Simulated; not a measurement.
**PtC (model cell, started as NiAs type): following an unstable mode**

Which phase does PtC (model cell, started as NiAs type) fall into along its unstable mode, and how much energy does it gain?

Program: an electronic-structure code. Level of theory: DFT PBEsol, scalar-relativistic, plane waves, PAW. Results are calculated unless marked as measured.

The structure was built from a prototype and need not be the compound's stable phase.

## Step 1: The structure

Symmetry: P6_3/mmc, No. 194, hexagonal system. The conventional cell has a = 3.115 Å, b = 3.115 Å, c = 5.187 Å, α = 90.00°, β = 90.00°, γ = 120.00°. Nearest to Pt lie 6 C at 2.22 Å. Nearest to C lie 6 Pt at 2.22 Å. Farther neighbours are not listed.

## Step 2: The dispersion

The cell comes from relaxations at this level that are not shown. Stability and thermal properties need the whole zone. Linear response on a 3×3×2 q mesh gives force constants as far as a supercell of that size would.

The input, input.yaml:

```yaml
crystal:
  lattice:
    - [3.1153338582, -3.085e-06, 0.0]
    - [-1.5576642574, 2.697959805, 0.0]
    - [0.0, 0.0, 5.186655658]
  atoms:
    - { symbol: Pt, position: [0.0, 0.0, 0.0] }
    - { symbol: Pt, position: [0.0, 0.0, 0.5] }
    - { symbol: C, position: [0.3333333333, 0.6666666667, 0.25] }
    - { symbol: C, position: [0.6666666667, 0.3333333333, 0.75] }
kpoints:
  mp_grid: { grid: [15, 15, 8] }
hamiltonian:
  xc: pbesol
scf:
  occupations: { method: methfessel_paxton, width: 0.15 }
output:
  eigenvalues: true
phonons:
  method: dfpt
  qmesh: [3, 3, 2]
  temperatures: { t_max: 1000, t_step: 50 }
  qpath:
    path:
      - [[0.0, 0.0, 0.0], [0.5, 0.0, 0.0], [0.33333333, 0.33333333, 0.0], [0.0, 0.0, 0.0], [0.0, 0.0, 0.5], [0.5, 0.0, 0.5], [0.33333333, 0.33333333, 0.5], [0.0, 0.0, 0.5]]
      - [[0.5, 0.0, 0.5], [0.5, 0.0, 0.0]]
      - [[0.33333333, 0.33333333, 0.5], [0.33333333, 0.33333333, 0.0]]
    npoints: 10
```

Command:

```sh
> dft run input.yaml --threads 4 --pin off --max-ram 7168MiB --backend cpu --events-out ev --progress --plain --runs-dir out
```

Numbers of over 12 decimals in the logs are rounded to 6 here.

The program printed:

```text
Warning: phonons: the dynamical matrix that this run interpolates holds no multipole term above the dipole-dipole one, and a site of this crystal is no centre of inversion, so its interpolated transverse optical and acoustic branches and sound speeds can stay off near Gamma, and the density of states and the thermodynamics with them. What a run solves at a wave vector of phonons.qpoints, Gamma apart, where the deck admits one, is free of this, and under fd what a larger phonons.supercell samples
Engine: dft, x86_64-unknown-linux-gnu
Pseudopotentials: kind: paw
Pseudopotential: Pt, paw, valence charge 18, recommended cutoff 420 eV (normal), Pt.paw
Pseudopotential: C, paw, valence charge 4, recommended cutoff 420 eV (normal), C.paw
Functional definition: PBEsol
  exchange = pbesol_x
  correlation = pbesol_c
Crystal: 4 atoms, lattice volume = 43.594 Å³
Basis set: ecut = 420 eV, 869 PW (Γ), exchange–correlation on 48×48×72 points (8 copies of the dense FFT grid, shifted against one another)
Bands: 27, of which v1, the nominal top of the filled ones, is band 22 counted from 1 (21 counted from 0)
Symmetry: 24 space group operations
k-points: 135 of 1800
Non-local potential: Pt, projectors of the file, l = 0: 3, l = 1: 2, l = 2: 2, l = 3: 1
Non-local potential: C, projectors of the file, l = 0: 2, l = 1: 2, l = 2: 1
PAW form: soft (Blöchl's): semilocal exchange-correlation on the pseudo side does not see the compensation charge
PAW frozen core: Pt, regenerated for the run's functional, and the local potential with it (the file was generated under x = pbe(κ = 0.804, μ = 0.219515), c = pbe(β = 0.066725))
PAW frozen core: C, regenerated for the run's functional, and the local potential with it (the file was generated under x = pbe(κ = 0.804, μ = 0.219515), c = pbe(β = 0.066725))
PAW one-centre angular grid: Pt, 590 points (default); XC on 64 Gauss nodes
PAW one-centre angular grid: C, 110 points (default); XC on 64 Gauss nodes
Initial density: superposition of atomic densities (neutral atoms: chi_scale 0, normalization atom), corrected by the library's trained network
Initial wavefunctions: pseudopotential atomic-orbital guess
Functional: x = pbesol(κ = 0.804, μ = 0.123457), c = pbesol(β = 0.046)
SCF iter   1: F=—  HF=-25256.142920 eV  |F-HF|=—  |Δ(HF+E_count)|=         —  Δρ=8.73e-3  dr2=2.01e-2  ethr=1.77e-3  ⟨swp⟩=5.2  Hψ=14246  notcnv=0
preconditioner: auto → Kerker (q_TF=auto, 2.733 Å⁻¹)  [metal: Δε(μ)=0.005 eV  Ē_g=9.135 eV  σ=0.150 eV  W_gap=0.03  n_scr=22 (ndim 8)  ℏωp=29.8 eV  f_vac=0.000  D(μ)=2.63/eV (n_scr^D=22)]
SCF iter   2: F=—  HF=-25256.140160 eV  |F-HF|=—  |Δ(HF+E_count)|=   2.76e-3  S|Δr|=    0.00e0  Δρ=4.55e-3  dr2=5.79e-3  ethr=4.56e-5  ⟨swp⟩=1.9  Hψ=5582  notcnv=0
SCF iter   3: F=—  HF=-25256.138490 eV  |F-HF|=—  |Δ(HF+E_count)|=   1.67e-3  S|Δr|=    0.00e0  Δρ=7.38e-4  dr2=2.48e-4  ethr=1.32e-5  ⟨swp⟩=2.0  Hψ=5442  notcnv=0
SCF iter   4: F=—  HF=-25256.138444 eV  |F-HF|=—  |Δ(HF+E_count)|=   4.64e-5  S|Δr|=    0.00e0  Δρ=1.80e-4  dr2=1.24e-5  ethr=5.63e-7  ⟨swp⟩=2.0  Hψ=5279  notcnv=0
SCF iter   5: F=—  HF=-25256.138451 eV  |F-HF|=—  |Δ(HF+E_count)|=   7.40e-6  S|Δr|=    0.00e0  Δρ=4.51e-5  dr2=9.41e-7  ethr=2.81e-8  ⟨swp⟩=1.5  Hψ=3948  notcnv=0
SCF iter   6: F=—  HF=-25256.138450 eV  |F-HF|=—  |Δ(HF+E_count)|=   1.18e-6  S|Δr|=    0.00e0  Δρ=8.07e-6  dr2=1.85e-8  ethr=2.14e-9  ⟨swp⟩=2.0  Hψ=5195  notcnv=0
SCF iter   7: F=—  HF=-25256.138450 eV  |F-HF|=—  |Δ(HF+E_count)|=   7.13e-9  S|Δr|=    0.00e0  Δρ=1.41e-6  dr2=7.35e-10  ethr=4.19e-11  ⟨swp⟩=2.1  Hψ=5386  notcnv=0
SCF iter   8: F=—  HF=-25256.138450 eV  |F-HF|=—  |Δ(HF+E_count)|=  1.46e-11  S|Δr|=    0.00e0  Δρ=2.81e-7  dr2=2.71e-11  ethr=1.67e-12  ⟨swp⟩=2.1  Hψ=5584  notcnv=0
SCF iter   9: F=-25256.138450 eV  HF=-25256.138450 eV  |F-HF|=1.46e-11  |Δ(HF+E_count)|=  1.46e-11  S|Δr|=    0.00e0  Δρ=6.80e-8  dr2=1.84e-12  ethr=1.00e-12  ⟨swp⟩=7.3  Hψ=16154  notcnv=0
SCF 1 converged in 9 iterations: F = -25256.138450 eV  dr2 = 1.84e-12
  greatest PAW one-centre occupation: 1.000 electrons in one spin orbital (limit 2), on the Pt atom at site 1 (counted from 0), in its partial waves of l = 0
Initial density: read from a saved state, or passed on in memory by an earlier SCF of this step, an earlier step, the calling program or the single point that the run made first
iter 1 solved again at ethr=4.91e-8 eV; its pass at ethr=3.10e-3 eV (dr2=2.16e-5 eV) is discarded
SCF iter   1: F=—  HF=-25256.138446 eV  |F-HF|=—  |Δ(HF+E_count)|=         —  Δρ=4.85e-7  dr2=8.46e-11  ethr=4.91e-8  ⟨swp⟩=3.7  Hψ=23883  notcnv=0
eigensolver tolerance schedule: the retry pair's looser diagonalisation over-reported the residual by 255273.28 of it (diagonalisation noise at an unbounded share of the residual, at the tolerance the schedule requests for it); recorded, not acted on — ethr = c·dr2/N_el stays at c = 1.0e-1
preconditioner: auto → Kerker (q_TF=auto, 2.733 Å⁻¹)  [metal: Δε(μ)=0.007 eV  Ē_g=9.127 eV  σ=0.150 eV  W_gap=0.04  n_scr=22 (ndim 8)  ℏωp=29.8 eV  f_vac=0.000  D(μ)=2.64/eV (n_scr^D=22)]
SCF iter   2: F=—  HF=-25256.138450 eV  |F-HF|=—  |Δ(HF+E_count)|=   4.49e-6  S|Δr|=    0.00e0  Δρ=2.56e-7  dr2=2.58e-11  ethr=1.00e-12  ⟨swp⟩=3.9  Hψ=9982  notcnv=0
SCF iter   3: F=—  HF=-25256.138450 eV  |F-HF|=—  |Δ(HF+E_count)|=  1.09e-11  S|Δr|=    0.00e0  Δρ=1.69e-7  dr2=1.17e-11  ethr=1.00e-12  ⟨swp⟩=2.7  Hψ=8106  notcnv=0
SCF iter   4: F=-25256.138450 eV  HF=-25256.138450 eV  |F-HF|=1.09e-11  |Δ(HF+E_count)|=  1.09e-11  S|Δr|=    0.00e0  Δρ=8.16e-8  dr2=2.88e-12  ethr=1.00e-12  ⟨swp⟩=2.0  Hψ=7159  notcnv=0
SCF 2 converged in 4 iterations: F = -25256.138450 eV  dr2 = 2.88e-12
phonons: the bands overlap, so this run is a metal and interpolates without the dipole-dipole term. If the crystal is really an insulator or semiconductor, its LO-TO splitting is missing
NSCF: frozen V_eff on 135 k-points
NSCF: frozen V_eff on 901 k-points
DFPT response loops at q = (0, 0, 0) (fractional): preconditioner auto → Kerker (q_TF=auto, 2.733 Å⁻¹) (partly filled bands, converged f_vac=0.000); β = 1.00, the filter's whole step (`scf.mixing.beta` (0.50) is not read by the response loops under this deck's `scf.mixing.preconditioner`; to damp them name `kerker` or `kerker_dos`, under which they read `scf.mixing.beta`, and type it under 1.00, their step now; both keys bind the ground state too); Broyden in place of MSR1
NSCF: frozen V_eff on 1802 k-points
DFPT response loops at q = (0, 0, -0.5) (fractional): mixed as the last ones told, above
NSCF: frozen V_eff on 3600 k-points
DFPT response loops at q = (0, 0.333333, 0) (fractional): mixed as the last ones told, above
NSCF: frozen V_eff on 3600 k-points
DFPT response loops at q = (0, 0.333333, -0.5) (fractional): mixed as the last ones told, above
NSCF: frozen V_eff on 3600 k-points
DFPT response loops at q = (0.333333, 0.333333, 0) (fractional): mixed as the last ones told, above
NSCF: frozen V_eff on 3600 k-points
DFPT response loops at q = (0.333333, 0.333333, -0.5) (fractional): mixed as the last ones told, above
SCF converged after 9 iterations
Stability not checked: this state was not tested for a lower state beside it, because cold or Methfessel-Paxton smearing, or corrected tetrahedra, fill the levels in a way that the test cannot read (fill_not_monotonic; see scf.lower_state_search)
Free energy (F): -25256.138450 eV
Harris-Foulkes:  -25256.138450 eV  (|F-HF|=1.46e-11)
Internal energy: -25256.136137 eV  (E = F + TS)
E sigma→0 (E₀):  -25256.137872 eV
Entropy (-TS):   -0.002313 eV (-0.578 meV/atom)
Fermi energy:    20.019306 eV
--- Per-component energies (eV) ---
  E_band       = -320.720162
  E_kinetic    = 1446.322742
  E_local      = -3521.674131  (includes V_loc(G=0)·N_el)
  E_nonlocal   = 457.373513
  E_hartree    = 1306.259961
  E_xc         = -615.121575
  E_vxc        = -722.323024  (∫ρ·V_xc dr)
  E_paw        = -18821.299145  (= ΣΔE_a)
  E_vpaw       = -592.939610  (= ΣTr[D̂ρ^β])
  E_aug_tail   = 0.000491  (compensation charges beyond the density's cutoff)
  E_ewald      = -5508.614156
  E_core_change = 0.616163  (= ΣΔE_core)
  E_smearing   = -0.002313  (= −TS)
  E_closure    = 0.000000  (closes the sum)
  Σ components = -25256.138450   (vs F -25256.138450, Δ=0.00e0)
--- Band table (eV; the first three rows and the last of 135) ---
  k-point 0: bands = [... 18 lower, 17.9532, 17.9532, 19.6326, 19.7181, 19.7181, 21.1298, 25.1183, 25.1183, ... 1 higher]
  k-point 1: bands = [... 18 lower, 17.6861, 17.6861, 19.4282, 20.1173, 20.1173, 20.7172, 24.9520, 24.9520, ... 1 higher]
  k-point 2: bands = [... 18 lower, 17.2013, 17.2013, 18.9443, 19.8068, 20.9522, 20.9522, 24.4788, 24.4788, ... 1 higher]
  k-point 134: bands = [... 18 lower, 17.4990, 17.4990, 19.7846, 19.7846, 19.8784, 19.8784, 24.8407, 24.8407, ... 1 higher]
--- Phonons (Γ-DFPT): 4 representative perturbations + reference (Σ response iterations 14) ---
  ASR residual: 6.567e-5 → 0.000e0 eV/Å²; symmetrization residual: 9.534e-7 eV/Å²
  ASR residual per site (eV/Å²): 6.57e-5 6.57e-5 1.78e-5 1.78e-5
  Γ frequencies (cm⁻¹): -341.61 -23.74 -23.74 0.00 0.00 0.00 203.15 387.56 387.56 437.86 437.86 504.71
--- Phonons (arbitrary-q DFPT): 6 irreducible q on the 3×3×2 mesh ---
  q = [0.0000, 0.0000, 0.0000] (star 1, of the zone-centre solve; hermiticity 9.56e-8, symmetrization 2.77e-8): -341.61 -23.74 -23.74 -0.00 -0.00 0.00 203.15 387.56 387.56 437.86 437.86 504.71
  q = [0.0000, 0.0000, -0.5000] (star 1, 4 solved perturbations in 1793 linear systems a pass and spin channel, the states on 901 of 1800 k-point pairs; hermiticity 1.87e-7, symmetrization 6.65e-8): -31.60 -31.60 -31.60 -31.60 64.00 64.00 215.85 215.85 418.96 418.96 418.96 418.96
  q = [0.0000, 0.3333, 0.0000] (star 6, 6 solved perturbations in 7410 linear systems a pass and spin channel, the states on 1800 of 1800 k-point pairs; hermiticity 7.50e-8, symmetrization 5.85e-8): -122.78 66.56 73.02 76.52 109.53 138.87 214.58 363.89 367.85 451.36 478.14 526.89
  q = [0.0000, 0.3333, -0.5000] (star 6, 6 solved perturbations in 7410 linear systems a pass and spin channel, the states on 1800 of 1800 k-point pairs; hermiticity 1.37e-7, symmetrization 5.91e-8): 44.06 44.06 53.40 53.40 118.51 118.51 207.66 207.66 434.19 434.19 533.38 533.38
  q = [0.3333, 0.3333, 0.0000] (star 2, 4 solved perturbations in 3478 linear systems a pass and spin channel, the states on 1800 of 1800 k-point pairs; hermiticity 9.24e-8, symmetrization 4.70e-8): -53.83 -53.83 40.37 129.56 129.56 216.19 300.22 300.22 396.34 471.15 471.15 559.52
  q = [0.3333, 0.3333, -0.5000] (star 2, 4 solved perturbations in 3478 linear systems a pass and spin channel, the states on 1800 of 1800 k-point pairs; hermiticity 1.95e-7, symmetrization 4.24e-8): 108.78 108.78 111.06 111.06 111.11 111.11 228.89 228.89 477.23 477.23 544.88 544.88
  sum rule: each row above includes the acoustic sum rule's correction from the zone centre's row sums; it moved no ω² by more than (0.64 cm⁻¹)²
  mesh force constants: q→R imaginary residual 1.15e-16; ASR residual 6.567e-5 → 0.000e0 eV/Å²; symmetrization residual 1.066e-14 eV/Å²
  interpolated dispersion: 93 rows × 12 modes
  density of states and harmonic sums: on the 24×24×12 q-mesh, interpolated from the force constants of a 3×3×2 supercell (no non-analytic term)
  largest difference from the sums on the solved wave vectors: F 1.29e-2 eV, S 2.53e-5 and C_V 1.43e-5 eV/K
  zero-point energy: 0.174913 eV/cell   skipped modes (ω ≤ 0): 583, of them read as no rigid motion or as one in doubt: 580 (1.255e0 modes/cell left out, lowest -341.61 cm⁻¹)   left out of the sums: 1.05e-1 of the cell's modes: C_V's classical limit lies that fraction below 3 k_B per atom; for a crystal, a wire or a layer, F and S can be off by more, and a phonons.interpolated_qmesh denser along its periods is the remedy for the sampling
```

Run time: 16 min. Hardware: 4 threads of Intel Xeon 6975P-C (Granite Rapids), shared host; peak memory 4.5 GiB; 39 min of CPU time.

Numbers from this step:

```
volume per atom                                         : 10.90 Å³
gap on the k-mesh                                       : 0 eV
sum-rule residual before enforcement                    : 6.57e-5 eV/Å²
lowest frequency on the path                            : -341.6 cm⁻¹
point group                                             : 6/mmm
highest frequency on the path or at a solved wavevector : 569 cm⁻¹
highest optical mode at the zone centre (no LO-TO term) : 504.7 cm⁻¹
lowest optical zone-centre mode                         : -341.6 cm⁻¹
lowest mode on the q mesh (acoustic modes at Γ apart)   : -341.6 cm⁻¹
```

Frequencies (cm⁻¹) solved at each irreducible wavevector; negative means imaginary. Frequencies by wavevector, by row:

```csv
q in reciprocal lattice units,star,mode 1,mode 2,mode 3,mode 4,mode 10,mode 11,mode 12
0 0 0,1,-341.6,-23.7,-23.7,0,437.9,437.9,504.7
0 0 -0.5,1,-31.6,-31.6,-31.6,-31.6,419,419,419
0 0.3333 0,6,-122.8,66.6,73,76.5,451.4,478.1,526.9
0 0.3333 -0.5,6,44.1,44.1,53.4,53.4,434.2,533.4,533.4
0.3333 0.3333 0,2,-53.8,-53.8,40.4,129.6,471.1,471.1,559.5
0.3333 0.3333 -0.5,2,108.8,108.8,111.1,111.1,477.2,544.9,544.9
```

Interpolated from a 3×3×2 q mesh. Phonon branches along the path, in cm⁻¹:

```csv
point,branch 1,branch 2,branch 3,branch 4,branch 9,branch 10,branch 11,branch 12
Γ,-342,-24,-24,0,388,438,438,505
halfway,-144,63,64,66,370,456,458,492
M,-231,-39,76,85,429,435,486,569
halfway,-137,-33,66,98,412,418,489,564
K,-54,-54,40,130,396,471,471,560
halfway,-82,67,78,78,377,447,460,512
Γ,-342,-24,-24,0,388,438,438,505
halfway,-286,-32,-32,-15,398,429,434,434
A,-32,-32,-32,-32,419,419,419,419
halfway,-56,-56,22,22,428,428,511,511
L,63,63,111,111,441,441,546,546
halfway,81,81,113,113,461,461,545,545
H,109,109,111,111,477,477,545,545
halfway,-57,-57,77,77,438,438,522,522
A,-32,-32,-32,-32,419,419,419,419
jump to L,63,63,111,111,441,441,546,546
halfway,-169,43,69,75,406,443,510,565
M,-231,-39,76,85,429,435,486,569
jump to H,109,109,111,111,477,477,545,545
halfway,43,51,51,122,458,475,475,567
K,-54,-54,40,130,396,471,471,560
```

Symmetry leaves 6 wavevectors to solve. The lowest mode among them, the acoustic zeros apart, lies at Γ and is imaginary, 341.6i cm⁻¹, so the energy falls along it.

## Step 3: The mode frozen in, largest atomic shift 0 Å

The mode followed lies at q = (0, 0.333, 0) with frequency 122.8i cm⁻¹, one of the unstable modes though not the softest. At small amplitude the distorted cell has space group no. 12 by a symmetry search on the positions. The undistorted cell that holds it gives the zero of energy on the same k mesh.

System of this step: PtC (model cell, started as NiAs type). Symmetry: P6_3/mmc, No. 194, hexagonal system. Conventional cell: a = 3.115 Å, b = 3.115 Å, c = 5.187 Å, α = 90.00°, β = 90.00°, γ = 120.00°. Nearest to Pt lie 6 C at 2.22 Å. Nearest to C lie 6 Pt at 2.22 Å. Farther neighbours are not listed.

The input, input.yaml:

```yaml
crystal:
  lattice:
    - [-3.1153338582, 3.085e-06, 0.0]
    - [0.0, 0.0, -5.186655658]
    - [1.5576589139, -8.0938763299, 0.0]
  atoms:
    - { symbol: Pt, position: [0.6666666667, 1.0, 0.3333333333] }
    - { symbol: Pt, position: [0.0, 1.0, 0.0] }
    - { symbol: Pt, position: [0.3333333333, 1.0, 0.6666666667] }
    - { symbol: Pt, position: [0.6666666667, 0.5, 0.3333333333] }
    - { symbol: Pt, position: [0.0, 0.5, 0.0] }
    - { symbol: Pt, position: [0.3333333333, 0.5, 0.6666666667] }
    - { symbol: C, position: [0.2222222222, 0.75, 0.4444444444] }
    - { symbol: C, position: [0.5555555556, 0.75, 0.1111111111] }
    - { symbol: C, position: [0.8888888889, 0.75, 0.7777777778] }
    - { symbol: C, position: [0.7777777778, 0.25, 0.5555555556] }
    - { symbol: C, position: [0.1111111111, 0.25, 0.2222222222] }
    - { symbol: C, position: [0.4444444444, 0.25, 0.8888888889] }
kpoints:
  mp_grid: { grid: [10, 6, 10] }
hamiltonian:
  xc: pbesol
scf:
  occupations: { method: methfessel_paxton, width: 0.15 }
output:
  forces: true
  stress: true
  eigenvalues: true
```

The program printed:

```text
[...]
Crystal: 12 atoms, lattice volume = 130.782 Å³
Basis set: ecut = 420 eV, 2567 PW (Γ), exchange–correlation on 48×72×120 points (8 copies of the dense FFT grid, shifted against one another)
Bands: 80, of which v1, the nominal top of the filled ones, is band 66 counted from 1 (65 counted from 0)
Symmetry: 24 space group operations
[...]
k-points: 124 of 600
[...]
k-point 0: bands = [... 62 lower, 19.4474, 19.4474, 19.6369, 19.7249, 19.7256, 20.3457, 20.3457, 21.1198, ... 10 higher]
  k-point 1: bands = [... 62 lower, 19.1599, 19.6889, 19.6925, 19.7455, 19.7487, 20.0866, 20.5552, 21.1163, ... 10 higher]
  k-point 2: bands = [... 62 lower, 18.9421, 19.6022, 19.7872, 19.8006, 19.8716, 20.0402, 20.7175, 21.1056, ... 10 higher]
  k-point 123: bands = [... 62 lower, 18.6215, 18.6215, 18.7418, 18.7418, 20.9091, 20.9091, 21.6788, 21.6788, ... 10 higher]
[key lines of the parts left out:]
SCF converged after 6 iterations
Free energy (F): -75768.454069 eV
Fermi energy:    20.032796 eV
P = ⅓ Tr σ = -0.2172 GPa (-2.172 kbar)
```

Elapsed: 12 s, on 4 threads; peak memory 1.2 GiB; 39 s of CPU time.

Numbers from this step:

- pressure: -0.2172 GPa
- energy from the undistorted cell: 0 meV/atom

The run ends at a pressure of -0.22 GPa, with forces up to 9.9e-4 eV/Å.

## Step 4: The mode frozen in, largest atomic shift 0.08 Å

The atoms are moved along the unstable eigenvector, the largest shift by 0.08 Å, with the cell fixed.

The input, input.yaml:

```yaml
crystal:
  lattice:
    - [-3.1153338582, 3.085e-06, 0.0]
    - [0.0, 0.0, -5.186655658]
    - [1.5576589139, -8.0938763299, 0.0]
  atoms:
    - { symbol: Pt, position: [0.666426685, 1.0038719811, 0.33285337] }
    - { symbol: Pt, position: [0.0002399743, 0.9961281384, 0.0004799485] }
    - { symbol: Pt, position: [0.333333332, 1.000000021, 0.6666666641] }
    - { symbol: Pt, position: [0.6669066483, 0.5038719811, 0.3338132966] }
    - { symbol: Pt, position: [-0.0002399743, 0.4961281384, -0.0004799485] }
    - { symbol: Pt, position: [0.3333333346, 0.500000021, 0.6666666693] }
    - { symbol: C, position: [0.2222222222, 0.7354943205, 0.4444444444] }
    - { symbol: C, position: [0.5555555556, 0.7654237782, 0.1111111111] }
    - { symbol: C, position: [0.8888888889, 0.7490813751, 0.7777777778] }
    - { symbol: C, position: [0.7777777778, 0.2509184623, 0.5555555556] }
    - { symbol: C, position: [0.1111111111, 0.2345758027, 0.2222222222] }
    - { symbol: C, position: [0.4444444444, 0.2645057682, 0.8888888889] }
kpoints:
  mp_grid: { grid: [10, 6, 10] }
hamiltonian:
  xc: pbesol
scf:
  occupations: { method: methfessel_paxton, width: 0.15 }
output:
  forces: true
  stress: true
  eigenvalues: true
```

The program printed:

```text
[...]
k-point 0: bands = [... 62 lower, 19.4800, 19.5717, 19.6916, 19.7452, 19.8656, 20.3513, 20.3666, 21.1409, ... 10 higher]
  k-point 1: bands = [... 62 lower, 19.2399, 19.7113, 19.7608, 19.7997, 19.8921, 20.0987, 20.5700, 21.1373, ... 10 higher]
  k-point 2: bands = [... 62 lower, 18.9451, 19.6149, 19.8009, 19.8951, 19.9909, 20.0843, 20.7336, 21.1262, ... 10 higher]
  k-point 171: bands = [... 62 lower, 18.6055, 18.6535, 18.7636, 18.8056, 20.8737, 20.8809, 21.6679, 21.6822, ... 10 higher]
[key lines of the parts left out:]
SCF converged after 6 iterations
Free energy (F): -75768.461723 eV
Fermi energy:    20.049791 eV
P = ⅓ Tr σ = 0.4403 GPa (4.403 kbar)
```

Wall time 18 s (4 threads); peak memory 1.4 GiB; 58 s of CPU time.

Numbers from this step:

- pressure: 0.4403 GPa
- energy from the undistorted cell: -0.685 meV/atom

The energy, extrapolated to zero smearing, is -0.69 meV/atom against the undistorted cell.

The run ends at a pressure of 0.44 GPa, with forces up to 0.16 eV/Å.

(Part 1 of 3 ends here.)

[Logs are printed without paths, hosts, clocks, repeated set-up lines and the standing remarks that a program may print on its own settings, such as how far it seeks lower states.]

[Hosts, paths, dates, database ids (printed as entryN), source tags and the programs' standing remarks are cut or masked in the printed files.]
